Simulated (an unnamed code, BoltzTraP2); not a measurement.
**KBeBr3 (invented, started as perovskite): band edges, effective masses and transport**

Wanted: the gap, valleys, effective masses and constant-relaxation-time transport of KBeBr3 (invented, started as perovskite).

Program: the unnamed code. Level of theory: DFT LDA, scalar-relativistic, plane waves, PAW. Results are calculated unless marked as measured.

## 1. The structure

It takes space group Pm-3m (No. 221, cubic). Conventional cell: a = 4.820 Å, b = 4.820 Å, c = 4.820 Å, α = 90.00°, β = 90.00°, γ = 90.00°. K has 12 Br at 3.41 Å nearest. Nearest to Be lie 6 Br at 2.41 Å. Nearest to Br lie 2 Be at 2.41 Å and 4 K at 3.41 Å. Farther neighbours and most contacts between anions are not listed.

## 2. A first look on a coarse mesh

A coarse mesh with broad smearing shows cheaply whether there is a gap and how far the cell is from rest. The later settings follow from it.

input.yaml

```yaml
crystal:
  lattice:
    - [4.82, 0.0, 0.0]
    - [0.0, 4.82, 0.0]
    - [0.0, 0.0, 4.82]
  atoms:
    - { symbol: K, position: [0.0, 0.0, 0.0] }
    - { symbol: Be, position: [0.5, 0.5, 0.5] }
    - { symbol: Br, position: [0.5, 0.5, 0.0] }
    - { symbol: Br, position: [0.5, 0.0, 0.5] }
    - { symbol: Br, position: [0.0, 0.5, 0.5] }
kpoints:
  mp_grid: { grid: [4, 4, 4] }
hamiltonian:
  xc: lda
scf:
  occupations: { method: gaussian, width: 0.1 }
output:
  forces: true
  stress: true
  eigenvalues: true
```

Run with:

```bash
> dft run input.yaml --threads 4 --pin off --max-ram 9216MiB --backend cpu --events-out ev --progress --plain --runs-dir out
```

Numbers of over 12 decimals in the logs are rounded to 6 here.

The program printed:

```text
Engine: dft, aarch64-unknown-linux-gnu
Pseudopotentials: kind: paw
Pseudopotential: K, paw, valence charge 9, recommended cutoff 420 eV (normal), K.paw
Pseudopotential: Be, paw, valence charge 2, recommended cutoff 420 eV (normal), Be.paw
Pseudopotential: Br, paw, valence charge 7, recommended cutoff 420 eV (normal), Br.paw
Functional definition: SPW92
  exchange = slater_x
  correlation = pw_c
Crystal: 5 atoms, lattice volume = 111.980 Å³
Basis set: ecut = 420 eV, 2109 PW (Γ)
Bands: 21, of which v1, the nominal top of the filled ones, is band 16 counted from 1 (15 counted from 0)
Symmetry: 48 space group operations
Space group: Pm-3m (ITA 221), of the structure as read, at distance tolerance 4.8e-5 Å
k-points: 10 of 64
Non-local potential: K, projectors of the file, l = 0: 3, l = 1: 2, l = 2: 2
Non-local potential: Be, projectors of the file, l = 0: 2, l = 1: 2, l = 2: 1
Non-local potential: Br, projectors of the file, l = 0: 2, l = 1: 2, l = 2: 2
PAW form: soft (Blöchl's): semilocal exchange-correlation on the pseudo side does not see the compensation charge
PAW frozen core: K, regenerated for the run's functional, and the local potential with it (the file was generated under x = pbe(κ = 0.804, μ = 0.219515), c = pbe(β = 0.066725))
PAW frozen core: Be, regenerated for the run's functional, and the local potential with it (the file was generated under x = pbe(κ = 0.804, μ = 0.219515), c = pbe(β = 0.066725))
PAW frozen core: Br, regenerated for the run's functional, and the local potential with it (the file was generated under x = pbe(κ = 0.804, μ = 0.219515), c = pbe(β = 0.066725))
PAW one-centre angular grid: K, 110 points (default); XC on 64 Gauss nodes
PAW one-centre angular grid: Be, 110 points (default); XC on 64 Gauss nodes
PAW one-centre angular grid: Br, 110 points (default); XC on 64 Gauss nodes
Initial density: superposition of atomic densities (neutral atoms: chi_scale 0, normalization atom), corrected by the library's trained network
Initial wavefunctions: pseudopotential atomic-orbital guess
Functional: x = slater, c = lda
SCF iter   1: F=—  HF=-9671.433709 eV  |F-HF|=—  |Δ(HF+E_count)|=         —  Δρ=4.72e-3  dr2=1.21e-2  ethr=1.77e-3  ⟨swp⟩=9.9  Hψ=1334  notcnv=0
preconditioner: auto → Resta (q_TF=auto, 2.214 Å⁻¹)  ε∞=3.4  [insulator: Δε(μ)=1.111 eV  Ē_g=12.514 eV  σ=0.100 eV  W_gap=1.00  n_scr=18 (ndim 8)  ℏωp=19.2 eV  f_vac=0.000  D(μ)=0.00/eV (n_scr^D=0)  ε∞_Penn≈3.4]
SCF iter   2: F=—  HF=-9671.431737 eV  |F-HF|=—  |Δ(HF+E_count)|=   1.97e-3  Δρ=2.48e-3  dr2=3.44e-3  ethr=3.77e-5  ⟨swp⟩=2.4  Hψ=427  notcnv=0
SCF iter   3: F=—  HF=-9671.431113 eV  |F-HF|=—  |Δ(HF+E_count)|=   6.24e-4  Δρ=3.03e-4  dr2=1.04e-4  ethr=1.08e-5  ⟨swp⟩=1.2  Hψ=231  notcnv=0
automatic band count: iteration 3 solves 20 bands in place of 21: the levels show a gap, and the empty bands left out lie too high to hold charge; the band table lists the bands solved (type scf.n_extra_bands for more)
SCF iter   4: F=—  HF=-9671.431108 eV  |F-HF|=—  |Δ(HF+E_count)|=   5.41e-6  Δρ=7.68e-5  dr2=8.07e-6  ethr=3.25e-7  ⟨swp⟩=2.5  Hψ=346  notcnv=0
SCF iter   5: F=—  HF=-9671.431102 eV  |F-HF|=—  |Δ(HF+E_count)|=   5.31e-6  Δρ=1.29e-5  dr2=1.69e-7  ethr=2.52e-8  ⟨swp⟩=2.2  Hψ=340  notcnv=0
SCF iter   6: F=-9671.431102 eV  HF=-9671.431102 eV  |F-HF|=8.07e-9  |Δ(HF+E_count)|=   5.49e-8  Δρ=4.00e-6  dr2=1.98e-8  ethr=3.13e-10  ⟨swp⟩=6.8  Hψ=945  notcnv=0
SCF 1 converged in 6 iterations: F = -9671.431102 eV  dr2 = 1.98e-8
  greatest PAW one-centre occupation: 0.985 electrons in one spin orbital (limit 2), on the K atom at site 0 (counted from 0), in its partial waves of l = 0
SCF converged after 6 iterations
Free energy (F): -9671.431102 eV
Harris-Foulkes:  -9671.431102 eV  (|F-HF|=8.07e-9)
Internal energy: -9671.431102 eV  (E = F + TS)
E sigma→0 (E₀):  -9671.431102 eV
Fermi energy:    5.341534 eV
--- Per-component energies (eV) ---
  E_band       = -107.325487
  E_kinetic    = 678.686441
  E_local      = -1039.037681  (includes V_loc(G=0)·N_el)
  E_nonlocal   = 235.612119
  E_hartree    = 293.802490
  E_xc         = -938.761557
  E_vxc        = -502.141257  (∫ρ·V_xc dr)
  E_paw        = -7279.490245  (= ΣΔE_a)
  E_vpaw       = -68.049218  (= ΣTr[D̂ρ^β])
  E_aug_tail   = -0.000004  (compensation charges beyond the density's cutoff)
  E_ewald      = -1623.149986
  E_core_change = 0.907321  (= ΣΔE_core)
  E_smearing   = -0.000000  (= −TS)
  E_closure    = 0.000000  (closes the sum)
  Σ components = -9671.431102   (vs F -9671.431102, Δ=0.00e0)
--- Forces (eV/Å), atoms counted from 1 ---
  atom   1  K     -0.00000000     0.00000000     0.00000000
  atom   2  Be     0.00000000    -0.00000000     0.00000000
  atom   3  Br    -0.00000000    -0.00000000    -0.00000000
  atom   4  Br    -0.00000000    -0.00000000    -0.00000000
  atom   5  Br     0.00000000     0.00000000    -0.00000000
  max |Σ_I F_I| component: 4.59e-30 eV/Å
--- Stress (GPa, compression-positive) ---
        1.072760      -0.000000       0.000000
        0.000000       1.072760       0.000000
        0.000000       0.000000       1.072760
  P = ⅓ Tr σ = 1.0728 GPa (10.728 kbar)
--- Band table (eV; the first three rows and the last of 10) ---
  k-point 0: bands = [... 12 lower, 3.4797, 4.0367, 4.0367, 4.0367, 5.8822, 9.1755, 10.0593, 10.0593]
  k-point 1: bands = [... 12 lower, 3.1806, 3.1966, 3.8361, 3.8361, 6.8906, 10.1792, 10.6717, 11.0535]
  k-point 2: bands = [... 12 lower, 2.8096, 2.9499, 3.7231, 3.7231, 9.0596, 9.3779, 11.1662, 12.0359]
  k-point 9: bands = [... 12 lower, 3.7299, 4.7900, 4.7900, 4.7900, 8.5790, 8.5790, 8.5790, 9.6604]
```

Wall time 0.55 s (4 threads of Arm Neoverse V2, shared host); peak memory 0.34 GiB; 1.7 s of CPU time.

Reading the cycles: dr2 is the Hartree energy of the density residual (eV), the measure of convergence; HF is the Harris–Foulkes estimate of the energy, which meets the free energy F at convergence.

A gap read on the k-mesh alone can miss the band edges.

Numbers from this step:

```yaml
free_energy: -9671.4311 eV
pressure: 1.073 GPa
energy_per_atom: -1934.2862 eV
volume_per_atom: 22.40 Å³
vbm_k: -0.5, -0.5, -0.5
cbm_k: 0, 0, 0
gap_on_the_ground_state_mesh: 1.092 eV
direct_gap_on_the_ground_state_mesh: 1.845 eV
```

The cell starts compressed (1.1 GPa), and the mesh shows a gap of 1.09 eV.

## 3. Relaxation

Band edges move by tens of meV for each per cent of volume, so cell and ions are relaxed before anything is read from the bands.

input.yaml, the sections that differ from step 2:

```yaml
kpoints:
  mp_grid: { grid: [6, 6, 6] }
scf:
  occupations: { method: gaussian, width: 0.02 }
output:
  forces: true
  stress: true
  eigenvalues: true
  write_density: true
  write_potential: true
  elf: true
  volumetric_format: npy
relax:
  adjacent_minimum: "off"
  f_tol: 0.005
  max_steps: 80
  cell: { stress_tol: 0.05 }
# crystal, hamiltonian: as in step 2
```

The program printed:

```text
[...]
Crystal: 5 atoms, lattice volume = 111.980 Å³
Basis set: ecut = 420 eV, 2109 PW (Γ)
Bands: 21, of which v1, the nominal top of the filled ones, is band 16 counted from 1 (15 counted from 0)
Symmetry: 48 space group operations
[...]
k-points: 20 of 216
[...]
SCF iter   1: F=—  HF=-9671.436032 eV  |F-HF|=—  |Δ(HF+E_count)|=         —  Δρ=4.72e-3  dr2=1.20e-2  ethr=1.77e-3  ⟨swp⟩=10.8  Hψ=2815  notcnv=0
[...]
SCF iter   6: F=-9671.433482 eV  HF=-9671.433482 eV  |F-HF|=8.25e-9  |Δ(HF+E_count)|=   5.62e-8  Δρ=3.72e-6  dr2=1.98e-8  ethr=3.13e-10  ⟨swp⟩=13.4  Hψ=3245  notcnv=0
SCF 1 converged in 6 iterations: F = -9671.433482 eV  dr2 = 1.98e-8
[...]
relax step   1: F+E_penalty+E_count = -9671.43348226 eV  Δ(F+E_penalty+E_count) = +0.000e0 eV  max|allowed force component| = 6.488e-30 eV/Å  Δτ_max = 0.0000 Å  P = +1.063 GPa  Ω = 111.980 Å³  (6 SCF iters, dr2 threshold 1.00e-7 eV, accepted)
Crystal: 5 atoms, lattice volume = 114.810 Å³
Basis set: ecut = 420 eV, 2205 PW (Γ)
[...]
iter 1 solved again at ethr=2.99e-6 eV; its pass at ethr=3.10e-3 eV (dr2=9.58e-4 eV) is discarded
[...]
SCF iter   4: F=-9671.441720 eV  HF=-9671.441720 eV  |F-HF|=2.71e-9  |Δ(HF+E_count)|=   2.86e-6  Δρ=1.14e-5  dr2=1.69e-7  ethr=1.56e-9  ⟨swp⟩=10.7  Hψ=3733  notcnv=0
SCF 2 converged in 4 iterations: F = -9671.441720 eV  dr2 = 1.69e-7
relax step   2: F+E_penalty+E_count = -9671.44171960 eV  Δ(F+E_penalty+E_count) = -8.237e-3 eV  max|allowed force component| = 1.223e-30 eV/Å  Δτ_max = 0.0000 Å  P = -0.054 GPa  Ω = 114.810 Å³  energy of the carried Pulay correction = -4.544e-4 eV  (4 SCF iters, dr2 threshold 5.00e-7 eV, accepted)
Crystal: 5 atoms, lattice volume = 114.669 Å³
[...]
SCF iter   4: F=-9671.441766 eV  HF=-9671.441766 eV  |F-HF|=8.91e-11  |Δ(HF+E_count)|=   6.23e-9  Δρ=5.94e-7  dr2=5.26e-10  ethr=2.29e-11  ⟨swp⟩=8.2  Hψ=2543  notcnv=0
SCF 3 converged in 4 iterations: F = -9671.441766 eV  dr2 = 5.26e-10
relax step   3: F+E_penalty+E_count = -9671.44176624 eV  Δ(F+E_penalty+E_count) = -4.664e-5 eV  max|allowed force component| = 1.966e-30 eV/Å  Δτ_max = 0.0000 Å  P = -0.002 GPa  Ω = 114.669 Å³  energy of the carried Pulay correction = -4.322e-4 eV  (4 SCF iters, dr2 threshold 7.31e-9 eV, accepted)
[...]
SCF iter   5: F=-9671.442196 eV  HF=-9671.442196 eV  |F-HF|=3.64e-12  |Δ(HF+E_count)|=  3.64e-11  Δρ=3.08e-8  dr2=1.47e-12  ethr=1.00e-12  ⟨swp⟩=7.3  Hψ=2149  notcnv=0
SCF 4 converged in 5 iterations: F = -9671.442196 eV  dr2 = 1.47e-12
relax step   4: F+E_penalty+E_count = -9671.44219568 eV  Δ(F+E_penalty+E_count) = -4.294e-4 eV  max|allowed force component| = 2.044e-30 eV/Å  Δτ_max = 0.0000 Å  P = -0.002 GPa  Ω = 114.669 Å³  stress off target by 2.14e-3 GPa  SCF on the basis re-selected at this cell (its energy is not comparable with the rows above)  (5 SCF iters)
basis re-selected at this cell: Δ(F+E_penalty+E_count) = -4.294e-4 eV, ΔP = -0.000 GPa vs the last step (what re-selecting the basis moved, of the pressure what is left beyond the Pulay correction that the steps carried, after the strain that the cell walked since its last selection, with what the two solves' SCF thresholds leave and, on support functions, any second-order correction that the steps lacked; it is no m [...]
SCF converged after 5 iterations
Free energy (F): -9671.442196 eV
[...]
Internal energy: -9671.442196 eV  (E = F + TS)
E sigma→0 (E₀):  -9671.442196 eV
Fermi energy:    5.037690 eV
[...]
--- Stress (GPa, compression-positive) ---
       -0.002136      -0.000000      -0.000000
       -0.000000      -0.002136       0.000000
       -0.000000       0.000000      -0.002136
  P = ⅓ Tr σ = -0.0021 GPa (-0.021 kbar)
--- Band table (eV; the first three rows and the last of 20) ---
  k-point 0: bands = [... 12 lower, 3.2437, 3.7704, 3.7704, 3.7704, 5.5724, 8.8246, 9.8389, 9.8389, ... 1 higher]
  k-point 1: bands = [... 12 lower, 3.1133, 3.2619, 3.6597, 3.6597, 6.0729, 9.3327, 10.1002, 10.2997, ... 1 higher]
  k-point 2: bands = [... 12 lower, 2.7841, 2.8567, 3.5225, 3.5225, 7.2357, 10.3030, 10.5625, 11.1559, ... 1 higher]
  k-point 19: bands = [... 12 lower, 3.4620, 4.5026, 4.5026, 4.5026, 8.2873, 8.2873, 8.2873, 9.4020, ... 1 higher]
--- Relaxed structure (3 steps of the walk, 3 accepted, 1 SCFs on fresh bases) ---
  F+E_penalty+E_count = -9671.44219568 eV   max|allowed force component| = 2.044e-30 eV/Å   (the final SCF, on the basis selected at the relaxed cell)
  cell:  # Å, volume = 114.6693 Å³
    - [4.858278, 0, 0.0]
    - [0, 4.858278, 0]
    - [0.0, 0, 4.858278]
  atoms:
    - { symbol: K, position: [0, 0, 0] }
    - { symbol: Be, position: [0.5, 0.5, 0.5] }
    - { symbol: Br, position: [0.5, 0.5, 0] }
    - { symbol: Br, position: [0.5, 0, 0.5] }
    - { symbol: Br, position: [0, 0.5, 0.5] }
```

Elapsed: 3.8 s, on 4 threads; peak memory 0.4 GiB; 14 s of CPU time.

Relaxation path:

```
step  energy less that of the first step (eV)  largest force component (eV/Å)  pressure (GPa)  volume (Å³)
   1                                   0.0000                          0.0000            1.06       111.98
   2                                  -0.0082                          0.0000           -0.05       114.81
   3                                  -0.0083                          0.0000            0.00       114.67
  4*                                  -0.0087                          0.0000            0.00       114.67
```

Relaxation steps marked * repeat the geometry before them on a plane-wave basis chosen anew for their cell, so energy and pressure can jump there.

The run keeps the 48 symmetry operations that it works with, so distortions that break them were not tested.

```
conventional cell, symmetrised  before  after  change
                         a (Å)   4.820  4.858  +0.8 %
                         b (Å)   4.820  4.858  +0.8 %
                         c (Å)   4.820  4.858  +0.8 %
              volume (Å³/atom)   22.40  22.93  +2.4 %
```

Numbers from this step:

* free energy: -9671.4422 eV
* pressure: -0.002136 GPa
* energy per atom: -1934.2884 eV
* volume per atom: 22.93 Å³
* gap on the ground-state mesh: 1.070 eV
* direct gap on the ground-state mesh: 1.802 eV

ELF in the ac plane at fractional y = 0.500, with atoms of Be and Br within 0.2 Å of it. It is the smooth field of the valence electrons, not physical close to the nuclei.

Values, 13 rows by 14 columns, each cell a mean:
```
0.02 0.04 0.22 0.64 0.86 0.77 0.23 0.08 0.46 0.87 0.79 0.46 0.10 0.03
0.17 0.09 0.09 0.33 0.71 0.84 0.76 0.70 0.81 0.81 0.56 0.19 0.07 0.12
0.63 0.44 0.18 0.12 0.35 0.66 0.79 0.81 0.75 0.54 0.21 0.11 0.28 0.55
0.86 0.79 0.56 0.24 0.16 0.37 0.59 0.65 0.51 0.25 0.16 0.37 0.68 0.84
0.74 0.82 0.79 0.57 0.31 0.25 0.28 0.29 0.26 0.25 0.40 0.68 0.83 0.78
0.12 0.45 0.81 0.76 0.55 0.24 0.04 0.02 0.09 0.39 0.65 0.81 0.71 0.24
0.01 0.30 0.79 0.79 0.61 0.25 0.02 0.00 0.07 0.44 0.70 0.82 0.64 0.09
0.43 0.68 0.82 0.68 0.43 0.24 0.13 0.11 0.16 0.32 0.54 0.76 0.80 0.54
0.87 0.85 0.70 0.40 0.20 0.28 0.46 0.51 0.39 0.22 0.25 0.54 0.79 0.87
0.78 0.65 0.35 0.14 0.22 0.51 0.71 0.75 0.65 0.37 0.14 0.20 0.49 0.73
0.38 0.22 0.09 0.19 0.55 0.78 0.83 0.82 0.82 0.71 0.38 0.12 0.12 0.30
0.05 0.04 0.14 0.51 0.81 0.82 0.50 0.35 0.66 0.86 0.71 0.33 0.07 0.04
0.01 0.04 0.29 0.70 0.88 0.70 0.10 0.01 0.32 0.87 0.83 0.54 0.14 0.02
```
Columns run along a (4.9 Å), rows up along c (4.9 Å). Atoms in or near the plane, at fractional coordinates: Be at (0.50, 0.50), Br at (0.50, 0.00), Br at (0.00, 0.50).

Electrostatic potential energy in the ac plane at fractional y = 0.500, with atoms of Be and Br within 0.2 Å of it. With pseudopotentials it is smooth inside the atoms' cores, unlike the true potential.

Ten even steps from '_' (-71 eV) to '@' (10 eV), each cell a mean:
```
@@@@@@@@%%==____..**@@@@@@@@
@@@@@@@@@@##==--++%%@@@@@@@@
@@@@@@@@@@@@%%%%%%@@@@@@@@@@
%%@@@@@@@@@@@@%%@@@@@@@@@@%%
--++%%@@@@%%####%%@@@@@@##==
__..**@@@@##==--++%%@@%%==__
____++%%%%**----++%%@@%%--__
..--##@@@@%%**++**%%@@%%++::
**%%@@@@@@@@%%%%%%@@@@@@%%##
@@@@@@@@@@@@@@@@@@@@@@@@@@@@
@@@@@@@@@@%%##**##@@@@@@@@@@
@@@@@@@@@@++....--##@@@@@@@@
@@@@@@@@%%--______++@@@@@@@@
```
Columns run along a (4.9 Å; values clipped at the 3rd and 97th percentile), rows up along c (4.9 Å). Atoms in or near the plane, at fractional coordinates: Be at (0.50, 0.50), Br at (0.50, 0.00), Br at (0.00, 0.50).

Valence density in the ac plane at fractional y = 0.500, with atoms of Be and Br within 0.2 Å of it. It is the smooth field of the valence electrons, not physical close to the nuclei.

Ten even steps from '_' (0.0 e/Å³) to '@' (1.1 e/Å³), each cell a mean:
```
______..==@@##++@@%%--______
______..::**@@@@%%==..______
....____..::==++==::..____..
==--::..__..::::....__..::==
@@%%++::..............--**@@
++%%##--....____....::++@@##
::##%%==::..____....::**@@++
%%@@**--............::==%%@@
##++--................::==**
::....__..::----::..____..::
________::==####**--..______
______..==%%@@%%@@**::______
______..++@@++::%%%%--..____
```
Columns run along a (4.9 Å), rows up along c (4.9 Å). Atoms in or near the plane, at fractional coordinates: Be at (0.50, 0.50), Br at (0.50, 0.00), Br at (0.00, 0.50).

## 4. Tight relaxation

The runs that follow take small differences, which need a base closer to rest than an ordinary relaxation gives.

input.yaml

```yaml
crystal:
  lattice:
    - [4.8582781118, 0.0, 0.0]
    - [0.0, 4.8582781118, 0.0]
    - [0.0, 0.0, 4.8582781118]
  atoms:
    - { symbol: K, position: [0.0, 0.0, 0.0] }
    - { symbol: Be, position: [0.5, 0.5, 0.5] }
    - { symbol: Br, position: [0.5, 0.5, 0.0] }
    - { symbol: Br, position: [0.5, 0.0, 0.5] }
    - { symbol: Br, position: [0.0, 0.5, 0.5] }
kpoints:
  mp_grid: { grid: [6, 6, 6] }
hamiltonian:
  xc: lda
scf:
  occupations: { method: fixed }
output:
  forces: true
  stress: true
  eigenvalues: true
relax:
  adjacent_minimum: "off"
  f_tol: 0.001
  max_steps: 60
  cell: { stress_tol: 0.01 }
```

The program printed:

```text
[...]
Crystal: 5 atoms, lattice volume = 114.669 Å³
Basis set: ecut = 420 eV, 2205 PW (Γ)
Bands: 21, of which v1, the nominal top of the filled ones, is band 16 counted from 1 (15 counted from 0)
Symmetry: 48 space group operations
[...]
k-points: 20 of 216
[...]
--- Relaxed structure (1 steps of the walk, 1 accepted, 1 SCFs on fresh bases) ---
[...]
cell:  # Å, volume = 114.6693 Å³
    - [4.8582781118, 0.0, 0.0]
    - [0.0, 4.8582781118, 0.0]
    - [0.0, 0.0, 4.8582781118]
  atoms:
    - { symbol: K, position: [0.0, 0.0, 0.0] }
    - { symbol: Be, position: [0.5, 0.5, 0.5] }
    - { symbol: Br, position: [0.5, 0.5, 0.0] }
    - { symbol: Br, position: [0.5, 0.0, 0.5] }
    - { symbol: Br, position: [0.0, 0.5, 0.5] }
[key lines of the parts left out:]
SCF converged after 5 iterations
Free energy (F): -9671.442196 eV
Fermi energy:    4.502569 eV
P = ⅓ Tr σ = -0.0021 GPa (-0.021 kbar)
```

Elapsed: 2 s, on 4 threads; peak memory 0.39 GiB.

Little changed from the start: no atom moved by 0.005 Å and no cell edge by 0.1 %.

[end of part 1 of 4]

[Launcher and loader lines and one remark on files are left out of these logs.]

[Logs are printed without paths, hosts, clocks, repeated set-up lines and the standing remarks that a program may print on its own settings, such as how far it seeks lower states.]

[Hosts, paths, dates, database ids (printed as entryN), source tags and the programs' standing remarks are cut or masked in the printed files.]
